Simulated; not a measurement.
## 1T-CdCl2 monolayer in a perpendicular field

Aim: how the 1T-CdCl2 monolayer screens a field along its normal, and what the field does to its bands. A positive field points along +c.

Method: plane-wave DFT, PBE-D3(BJ), built-in PAW (set soft_1); PAW set soft_1.

## Step 1: Starting point

The cell holds 3 atoms: 2 Cl and 1 Cd. Its edges and angles: a = 3.910 Å, b = 3.910 Å, c = 34.589 Å, α = 90.0°, β = 90.0°, γ = 120.0°. Vacuum lies along c.

## Step 2: Relaxation

The starting cell is a guess, so the in-plane lattice and the atoms are relaxed first, with the slab cut off from its images along the normal.

File input.yaml:

```yaml
crystal:
  lattice:
    - [3.91, 0.0, 0.0]
    - [-1.955, 3.3861593288, 0.0]
    - [0.0, 0.0, 34.5888543835]
  atoms:
    - { symbol: Cl, position: [0.6666666667, 0.3333333333, 0.4741411733] }
    - { symbol: Cd, position: [0.0, 0.0, 0.5] }
    - { symbol: Cl, position: [0.3333333333, 0.6666666667, 0.5258588267] }
  periodic: [true, true, false]
kpoints:
  mp_grid: { grid: [12, 12, 1] }
hamiltonian:
  xc: pbe
  dispersion: d3bj
  pseudopotentials: { kind: paw, paw: { folder: soft_1 } }
scf:
  occupations: { method: fermi_dirac, width: 0.05 }
  convergence: { dr2_threshold: 1.0e-09 }
relax:
  f_tol: 0.004
  max_steps: 90
  cell: {}
output:
  write_potential: true
  write_density: true
  volumetric_format: npy
```

Started as:

```sh
$ dft run input.yaml --threads 2 --pin off --max-ram 3072MiB --backend cpu --events-out ev --progress --plain --runs-dir out
```

Numbers of over 12 decimals in the logs are rounded to 6 here.

Log:

```text
Warning: relax.cell: scf.convergence.dr2_threshold = 1e-9 eV is looser than the 2.15862920333e-10 eV advised for a relaxation that steers and ends on the stress (1e-10 eV for each atom of the cell: 3, times the square of relax.cell.stress_2d_tol = 0.05 N/m over 11.8 Å (the atoms' height at the walk's start and 5 Å past either face), 4.241e-2 GPa, over a crystal's default 0.05). What an SCF threshold leaves in a stress goes as its square root, and in the free energy as the threshold itself, and one threshold admits the most on a small cell: [figures from the program's tests cut] Set scf.convergence.dr2_threshold to 2.15862920333e-10 eV or tighter. [rest of the remark cut]
Engine: dft, aarch64-unknown-linux-gnu
Pseudopotentials: kind: paw
Pseudopotential: Cl, paw, valence charge 7, recommended cutoff 420 eV (normal), soft_1/Cl.paw
Pseudopotential: Cd, paw, valence charge 20, recommended cutoff 420 eV (normal), soft_1/Cd.paw
Functional definition: PBE
  parameter kappa = 0.804
  parameter beta = 0.066725
  exchange = pbe_x(kappa = kappa, mu = beta*pi^2/3)
  correlation = pbe_c(beta = beta)
Crystal: 3 atoms, lattice volume = 457.952 Å³
Basis set: ecut = 420 eV, 9067 PW (Γ), exchange–correlation on 54×54×480 points (8 copies of the dense FFT grid, shifted against one another)
Bands: 21, of which v1, the nominal top of the filled ones, is band 17 counted from 1 (16 counted from 0)
Symmetry: 12 space group operations
Space group: P-3m1 (ITA 164), of the structure as read, at distance tolerance 7.7e-5 Å
k-points: 19 of 144
Non-local potential: Cl, projectors of the file, l = 0: 2, l = 1: 2, l = 2: 1
Non-local potential: Cd, projectors of the file, l = 0: 3, l = 1: 2, l = 2: 2, l = 3: 1
PAW form: soft (Blöchl's): semilocal exchange-correlation on the pseudo side does not see the compensation charge
PAW one-centre angular grid: Cl, 110 points (default); XC on 64 Gauss nodes
PAW one-centre angular grid: Cd, 590 points (default); XC on 64 Gauss nodes
Initial density: superposition of atomic densities (neutral atoms: chi_scale 0, normalization atom)
Initial wavefunctions: pseudopotential atomic-orbital guess
Functional: x = pbe(κ = 0.804, μ = 0.219515), c = pbe(β = 0.066725)
SCF iter   1: F=—  HF=-10416.076689 eV  |F-HF|=—  |Δ(HF+E_count)|=         —  Δρ=1.51e-2  dr2=1.80e0  ethr=3.10e-3  ⟨swp⟩=15.3  Hψ=3651  notcnv=0
preconditioner: auto → Resta (q_TF=auto, 1.769 Å⁻¹)  ε∞=1.5  [insulator: Δε(μ)=4.415 eV  Ē_g=12.800 eV  σ=0.050 eV  W_gap=1.00  n_scr=18 (ndim 8)  ℏωp=8.8 eV  f_vac=0.840  D(μ)=0.00/eV (n_scr^D=0)  ε∞_Penn≈1.5  vacuum switching on, ρ_ref=1.2e-2 e/Å³]
SCF iter   2: F=—  HF=-10415.444750 eV  |F-HF|=—  |Δ(HF+E_count)|=   6.32e-1  Δρ=6.31e-3  dr2=1.00e-1  ethr=3.10e-3  ⟨swp⟩=3.9  Hψ=1003  notcnv=0
SCF iter   3: F=—  HF=-10415.419162 eV  |F-HF|=—  |Δ(HF+E_count)|=   2.56e-2  Δρ=2.29e-3  dr2=1.93e-2  ethr=2.95e-4  ⟨swp⟩=3.1  Hψ=1205  notcnv=0
SCF iter   4: F=—  HF=-10415.417430 eV  |F-HF|=—  |Δ(HF+E_count)|=   1.73e-3  Δρ=7.84e-4  dr2=1.56e-3  ethr=5.69e-5  ⟨swp⟩=3.8  Hψ=958  notcnv=0
SCF iter   5: F=—  HF=-10415.417589 eV  |F-HF|=—  |Δ(HF+E_count)|=   1.59e-4  Δρ=1.21e-4  dr2=3.78e-5  ethr=4.60e-6  ⟨swp⟩=2.7  Hψ=764  notcnv=0
SCF iter   6: F=—  HF=-10415.417612 eV  |F-HF|=—  |Δ(HF+E_count)|=   2.24e-5  Δρ=1.35e-5  dr2=1.18e-6  ethr=1.11e-7  ⟨swp⟩=3.9  Hψ=976  notcnv=0
SCF iter   7: F=—  HF=-10415.417673 eV  |F-HF|=—  |Δ(HF+E_count)|=   6.17e-5  Δρ=4.95e-6  dr2=1.11e-7  ethr=3.48e-9  ⟨swp⟩=3.3  Hψ=866  notcnv=0
SCF iter   8: F=—  HF=-10415.417673 eV  |F-HF|=—  |Δ(HF+E_count)|=   2.33e-8  Δρ=1.46e-6  dr2=3.44e-9  ethr=3.27e-10  ⟨swp⟩=3.5  Hψ=837  notcnv=0
SCF iter   9: F=-10415.417673 eV  HF=-10415.417673 eV  |F-HF|=6.40e-10  |Δ(HF+E_count)|=   1.58e-8  Δρ=2.10e-7  dr2=1.49e-10  ethr=2.94e-12  ⟨swp⟩=12.7  Hψ=3451  notcnv=0
SCF 1 converged in 9 iterations: F = -10415.417673 eV  dr2 = 1.49e-10
  greatest PAW one-centre occupation: 1.000 electrons in one spin orbital (limit 2), on the Cd atom at site 1 (counted from 0), in its partial waves of l = 0
relax step   1: F+E_penalty+E_count = -10415.41767346 eV  Δ(F+E_penalty+E_count) = +0.000e0 eV  max|allowed force component| = 3.948e0 eV/Å  Δτ_max = 0.0000 Å  P = +13.508 N/m  Ω = 457.952 Å³  fix = [c, alpha, beta]  reactions: c +0.000 N/m  (9 SCF iters, accepted)
Crystal: 3 atoms, lattice volume = 465.846 Å³
Basis set: ecut = 420 eV, 9211 PW (Γ), exchange–correlation on 54×54×480 points (8 copies of the dense FFT grid, shifted against one another)
Initial density: handed on by an earlier stage of this run
Initial wavefunctions: those handed on with the density
iter 1 solved again at ethr=1.57e-4 eV; its pass at ethr=3.10e-3 eV (dr2=5.33e-2 eV) is discarded
SCF iter   1: F=—  HF=-10416.747218 eV  |F-HF|=—  |Δ(HF+E_count)|=         —  Δρ=3.00e-3  dr2=5.15e-2  ethr=1.57e-4  ⟨swp⟩=3.1  Hψ=3267  notcnv=0
preconditioner: auto → Resta (q_TF=auto, 1.764 Å⁻¹)  ε∞=1.5  [insulator: Δε(μ)=4.057 eV  Ē_g=12.618 eV  σ=0.050 eV  W_gap=1.00  n_scr=18 (ndim 8)  ℏωp=8.8 eV  f_vac=0.834  D(μ)=0.00/eV (n_scr^D=0)  ε∞_Penn≈1.5  vacuum switching on, ρ_ref=1.2e-2 e/Å³]
SCF iter   2: F=—  HF=-10416.733608 eV  |F-HF|=—  |Δ(HF+E_count)|=   1.36e-2  Δρ=1.39e-3  dr2=3.83e-3  ethr=1.51e-4  ⟨swp⟩=3.4  Hψ=692  notcnv=0
SCF iter   3: F=—  HF=-10416.734114 eV  |F-HF|=—  |Δ(HF+E_count)|=   5.06e-4  Δρ=5.17e-4  dr2=5.35e-4  ethr=1.13e-5  ⟨swp⟩=2.3  Hψ=666  notcnv=0
SCF iter   4: F=—  HF=-10416.734210 eV  |F-HF|=—  |Δ(HF+E_count)|=   9.54e-5  Δρ=2.12e-4  dr2=1.68e-4  ethr=1.57e-6  ⟨swp⟩=3.0  Hψ=851  notcnv=0
SCF iter   5: F=—  HF=-10416.734146 eV  |F-HF|=—  |Δ(HF+E_count)|=   6.38e-5  Δρ=4.49e-5  dr2=8.90e-6  ethr=4.94e-7  ⟨swp⟩=2.6  Hψ=751  notcnv=0
SCF iter   6: F=—  HF=-10416.734089 eV  |F-HF|=—  |Δ(HF+E_count)|=   5.74e-5  Δρ=1.31e-5  dr2=1.21e-6  ethr=2.62e-8  ⟨swp⟩=3.5  Hψ=920  notcnv=0
SCF iter   7: F=—  HF=-10416.734129 eV  |F-HF|=—  |Δ(HF+E_count)|=   3.99e-5  Δρ=5.21e-6  dr2=1.58e-7  ethr=3.56e-9  ⟨swp⟩=3.3  Hψ=755  notcnv=0
SCF iter   8: F=—  HF=-10416.734129 eV  |F-HF|=—  |Δ(HF+E_count)|=   1.49e-8  Δρ=1.21e-6  dr2=6.01e-9  ethr=4.65e-10  ⟨swp⟩=3.2  Hψ=730  notcnv=0
SCF iter   9: F=-10416.734129 eV  HF=-10416.734129 eV  |F-HF|=7.64e-10  |Δ(HF+E_count)|=  5.64e-11  Δρ=1.54e-7  dr2=1.59e-10  ethr=2.94e-12  ⟨swp⟩=12.4  Hψ=3293  notcnv=0
SCF 2 converged in 9 iterations: F = -10416.734129 eV  dr2 = 1.59e-10
[...]
SCF iter   2: F=—  HF=-10417.255855 eV  |F-HF|=—  |Δ(HF+E_count)|=   1.22e-2  Δρ=1.25e-3  dr2=3.87e-3  ethr=1.32e-4  ⟨swp⟩=3.3  Hψ=746  notcnv=0
SCF iter   3: F=—  HF=-10417.255620 eV  |F-HF|=—  |Δ(HF+E_count)|=   2.36e-4  Δρ=4.37e-4  dr2=4.73e-4  ethr=1.14e-5  ⟨swp⟩=2.4  Hψ=669  notcnv=0
SCF iter   4: F=—  HF=-10417.255659 eV  |F-HF|=—  |Δ(HF+E_count)|=   3.91e-5  Δρ=1.07e-4  dr2=4.33e-5  ethr=1.39e-6  ⟨swp⟩=3.0  Hψ=869  notcnv=0
SCF iter   5: F=—  HF=-10417.255699 eV  |F-HF|=—  |Δ(HF+E_count)|=   4.09e-5  Δρ=3.21e-5  dr2=2.64e-6  ethr=1.27e-7  ⟨swp⟩=2.7  Hψ=792  notcnv=0
SCF iter   6: F=—  HF=-10417.255749 eV  |F-HF|=—  |Δ(HF+E_count)|=   4.96e-5  Δρ=6.58e-6  dr2=1.44e-7  ethr=7.75e-9  ⟨swp⟩=3.4  Hψ=851  notcnv=0
SCF iter   7: F=—  HF=-10417.255749 eV  |F-HF|=—  |Δ(HF+E_count)|=   6.40e-8  Δρ=1.38e-6  dr2=6.38e-9  ethr=4.23e-10  ⟨swp⟩=3.2  Hψ=829  notcnv=0
SCF iter   8: F=-10417.255749 eV  HF=-10417.255749 eV  |F-HF|=9.82e-11  |Δ(HF+E_count)|=   6.47e-9  Δρ=3.36e-7  dr2=6.65e-10  ethr=2.94e-12  ⟨swp⟩=12.2  Hψ=3186  notcnv=0
SCF 3 converged in 8 iterations: F = -10417.255749 eV  dr2 = 6.65e-10
relax step   3: F+E_penalty+E_count = -10417.25574912 eV  Δ(F+E_penalty+E_count) = -5.216e-1 eV  max|allowed force component| = 7.161e-1 eV/Å  Δτ_max = 0.1948 Å  P = +1.047 N/m  Ω = 464.133 Å³  energy of the carried Pulay correction = -1.522e-4 eV  fix = [c, alpha, beta]  reactions: c +0.000 N/m  (8 SCF iters, accepted)
[...]
relax step   4: F+E_penalty+E_count = -10417.34663129 eV  Δ(F+E_penalty+E_count) = -9.088e-2 eV  max|allowed force component| = 1.333e-1 eV/Å  Δτ_max = 0.1620 Å  P = -0.868 N/m  Ω = 456.720 Å³  energy of the carried Pulay correction = +3.076e-5 eV  fix = [c, alpha, beta]  reactions: c -0.000 N/m  (9 SCF iters, accepted)
[...]
relax step   5: F+E_penalty+E_count = -10417.35330870 eV  Δ(F+E_penalty+E_count) = -6.677e-3 eV  max|allowed force component| = 2.869e-2 eV/Å  Δτ_max = 0.0102 Å  P = -0.453 N/m  Ω = 452.614 Å³  energy of the carried Pulay correction = +1.343e-4 eV  fix = [c, alpha, beta]  reactions: c -0.000 N/m  (7 SCF iters, accepted)
[...]
relax step   6: F+E_penalty+E_count = -10417.35647591 eV  Δ(F+E_penalty+E_count) = -3.167e-3 eV  max|allowed force component| = 2.377e-2 eV/Å  Δτ_max = 0.0059 Å  P = -0.034 N/m  Ω = 445.796 Å³  energy of the carried Pulay correction = +3.096e-4 eV  fix = [c, alpha, beta]  reactions: c -0.000 N/m  (6 SCF iters, accepted)
[...]
relax step   7: F+E_penalty+E_count = -10417.35678366 eV  Δ(F+E_penalty+E_count) = -3.077e-4 eV  max|allowed force component| = 8.175e-3 eV/Å  Δτ_max = 0.0068 Å  P = +0.009 N/m  Ω = 443.945 Å³  energy of the carried Pulay correction = +3.580e-4 eV  fix = [c, alpha, beta]  reactions: c +0.000 N/m  (6 SCF iters, accepted)
[...]
relax step   8: F+E_penalty+E_count = -10417.35680273 eV  Δ(F+E_penalty+E_count) = -1.908e-5 eV  max|allowed force component| = 7.268e-5 eV/Å  Δτ_max = 0.0019 Å  P = -0.002 N/m  Ω = 443.746 Å³  energy of the carried Pulay correction = +3.632e-4 eV  fix = [c, alpha, beta]  reactions: c -0.000 N/m  (5 SCF iters, accepted)
Initial wavefunctions: pseudopotential atomic-orbital guess (no wavefunctions were taken with the density)
iter 1 solved again at ethr=2.14e-6 eV; its pass at ethr=3.10e-3 eV (dr2=7.29e-4 eV) is discarded
SCF iter   1: F=—  HF=-10417.356401 eV  |F-HF|=—  |Δ(HF+E_count)|=         —  Δρ=1.99e-5  dr2=3.81e-7  ethr=2.14e-6  ⟨swp⟩=4.7  Hψ=5240  notcnv=0
eigensolver tolerance schedule: the retry pair's looser diagonalisation over-reported the residual by 1910.84 of it (diagonalisation noise at an unbounded share of the residual, at the tolerance the schedule requests for it); recorded, not acted on — ethr = c·dr2/N_el stays at c = 1.0e-1
preconditioner: auto → Resta (q_TF=auto, 1.778 Å⁻¹)  ε∞=1.5  [insulator: Δε(μ)=3.964 eV  Ē_g=12.434 eV  σ=0.050 eV  W_gap=1.00  n_scr=18 (ndim 8)  ℏωp=9.0 eV  f_vac=0.815  D(μ)=0.00/eV (n_scr^D=0)  ε∞_Penn≈1.5  vacuum switching on, ρ_ref=1.1e-2 e/Å³]
SCF iter   2: F=—  HF=-10417.356475 eV  |F-HF|=—  |Δ(HF+E_count)|=   7.43e-5  Δρ=9.59e-6  dr2=1.83e-7  ethr=1.12e-9  ⟨swp⟩=4.8  Hψ=1311  notcnv=0
SCF iter   3: F=—  HF=-10417.356475 eV  |F-HF|=—  |Δ(HF+E_count)|=   4.03e-8  Δρ=4.27e-6  dr2=1.40e-8  ethr=5.38e-10  ⟨swp⟩=2.4  Hψ=636  notcnv=0
SCF iter   4: F=-10417.356475 eV  HF=-10417.356475 eV  |F-HF|=4.07e-10  |Δ(HF+E_count)|=   2.41e-8  Δρ=5.17e-7  dr2=5.84e-10  ethr=2.94e-12  ⟨swp⟩=16.9  Hψ=4204  notcnv=0
SCF 9 converged in 4 iterations: F = -10417.356475 eV  dr2 = 5.84e-10
relax step   9: F+E_penalty+E_count = -10417.35647497 eV  Δ(F+E_penalty+E_count) = +3.278e-4 eV  max|allowed force component| = 5.439e-6 eV/Å  Δτ_max = 0.0000 Å  P = -0.004 N/m  Ω = 443.746 Å³  fix = [c, alpha, beta]  reactions: c -0.000 N/m  stress off target by 4.01e-3 N/m on what of the cell is left free  SCF on the basis re-selected at this cell (its energy is not comparable with the rows above)  (4 SCF iters)
basis re-selected at this cell: Δ(F+E_penalty+E_count) = +3.278e-4 eV, ΔP = -0.002 N/m vs the last step (what re-selecting the basis moved, of the pressure what is left beyond the Pulay correction that the steps carried, after the strain that the cell walked since its last selection, with what the two solves' SCF thresholds leave and, on support functions, any second-order correction that the steps lacked; it is no m [...]
SCF converged after 4 iterations
Free energy (F): -10417.356475 eV
Harris-Foulkes:  -10417.356475 eV  (|F-HF|=4.07e-10)
Internal energy: -10417.356475 eV  (E = F + TS)
E sigma→0 (E₀):  -10417.356475 eV
Fermi energy:    -5.931711 eV
--- Per-component energies (eV) ---
  E_band       = -966.800203
  E_kinetic    = 744.950405
  E_local      = -64735.232934  (includes V_loc(G=0)·N_el)
  E_nonlocal   = 184.766311
  E_hartree    = 31916.122722
  E_xc         = -370.665081
  E_vxc        = -427.926887  (∫ρ·V_xc dr)
  E_paw        = -5419.194690  (= ΣΔE_a)
  E_vpaw       = -565.601771  (= ΣTr[D̂ρ^β])
  E_aug_tail   = 0.000539  (compensation charges beyond the density's cutoff)
  E_ewald      = 27262.424816
  E_disp       = -0.528563  (pairwise vdW)
  E_smearing   = -0.000000  (= −TS)
  E_closure    = 0.000000  (closes the sum)
  Σ components = -10417.356475   (vs F -10417.356475, Δ=0.00e0)
--- Forces (eV/Å), atoms counted from 1 ---
  atom   1  Cl     0.00000000    -0.00000000    -0.00000544
  atom   2  Cd     0.00000000     0.00000000     0.00000000
  atom   3  Cl    -0.00000000     0.00000000     0.00000544
  max |Σ_I F_I| component: 9.25e-18 eV/Å
--- 2D stress c σ (N/m, compression-positive) ---
       -0.004013       0.000000      -0.000000
        0.000000      -0.004013      -0.000000
       -0.000000      -0.000000      -0.000000
  P = ½ c Tr σ = -0.0040 N/m
--- Band table (eV; the first three rows and the last of 19) ---
  k-point 0: bands = [... 13 lower, -8.5269, -8.5269, -7.9899, -7.9899, -4.0259, -1.7214 (-1.7214°), -0.2813, -0.2269]
  k-point 1: bands = [... 13 lower, -8.6082, -8.5791, -8.1394, -7.9995, -3.8390, -1.4861 (-1.4861°), -0.1957, -0.1876]
  k-point 2: bands = [... 13 lower, -8.7256, -8.5768, -8.4466, -8.0191, -3.4205, -0.9681 (-0.9681°), -0.1382, 0.0631]
  k-point 18: bands = [... 13 lower, -9.9567, -9.6588, -8.2824, -8.2824, -2.6475, 0.5256, 0.5256, 1.7668]
  ° read free of the cell's end (the report's vacuum.weakly_bound_levels)
--- Relaxed structure (8 steps of the walk, 8 accepted, 1 SCFs on fresh bases) ---
  F+E_penalty+E_count = -10417.35647497 eV   max|allowed force component| = 5.439e-6 eV/Å   (the final SCF, on the basis selected at the relaxed cell)
  cell:  # Å, volume = 443.7456 Å³
    - [3.848873, 0, 0]
    - [-1.924437, 3.333222, 0]
    - [0, 0, 34.5888543835]
  atoms:
    - { symbol: Cl, position: [0.666667, 0.333333, 0.457920] }
    - { symbol: Cd, position: [0, 0, 0.5] }
    - { symbol: Cl, position: [0.333333, 0.666667, 0.542080] }
```

The job ended after 74 s (2 threads of Arm Neoverse N1, shared host; peak memory 0.66 GiB; 2.4 min of CPU time).

Step by step:

| step | energy less that of the first step (eV) | largest force component (eV/Å) | volume (Å³) |
| --- | --- | --- | --- |
| 1 | 0.0000 | 3.9479 | 457.95 |
| 2 | -1.3165 | 2.0484 | 465.85 |
| 3 | -1.8381 | 0.7161 | 464.13 |
| 4 | -1.9290 | 0.1333 | 456.72 |
| 5 | -1.9356 | 0.0287 | 452.61 |
| 6 | -1.9388 | 0.0238 | 445.80 |
| 7 | -1.9391 | 0.0082 | 443.94 |
| 8 | -1.9391 | 0.0001 | 443.75 |
| 9* | -1.9388 | 0.0000 | 443.75 |

Relaxation steps marked * repeat the geometry before them on a plane-wave basis chosen anew for their cell, so energy and pressure can jump there.

Forces are held to the 12 operations that the run works with; a distortion that breaks them can't arise in this run.

| cell as run | before | after | change |
| --- | --- | --- | --- |
| a (Å) | 3.910 | 3.849 | -1.6 % |
| b (Å) | 3.910 | 3.849 | -1.6 % |

The atoms that moved most (Å, along periodic axes as changes of fractional coordinates times the final cell, across vacuum about the mean position):

| atom | dx | dy | dz | length |
| --- | --- | --- | --- | --- |
| Cl1 | 0.000 | 0.000 | -0.561 | 0.561 |
| Cl3 | 0.000 | 0.000 | 0.561 | 0.561 |

Final coordinates:

```xyz
3
Lattice="3.8489 0.0000 0.0000 -1.9244 3.3332 0.0000 0.0000 0.0000 34.5889" Properties=species:S:1:pos:R:3
Cl    1.9244    1.1111   15.8389
Cd    0.0000    0.0000   17.2944
Cl    0.0000    2.2221   18.7499
```

This step gave:

```yaml
gap_on_the_k_mesh: 3.964 eV
```

The lattice constant a goes from 3.910 to 3.849 Å.

(Continued in part 2 of 2.)

[Logs are printed without paths, hosts, clocks, repeated set-up lines and the standing remarks that a program may print on its own settings, such as how far it seeks lower states.]

[Hosts, paths, dates, database ids (printed as entryN), source tags and the programs' standing remarks are cut or masked in the printed files.]

[Maps of the electrostatic potential energy from the program leave out the sawtooth potential of an applied field or a dipole correction, so their vacuum need not be flat; planar profiles and work functions include it.]
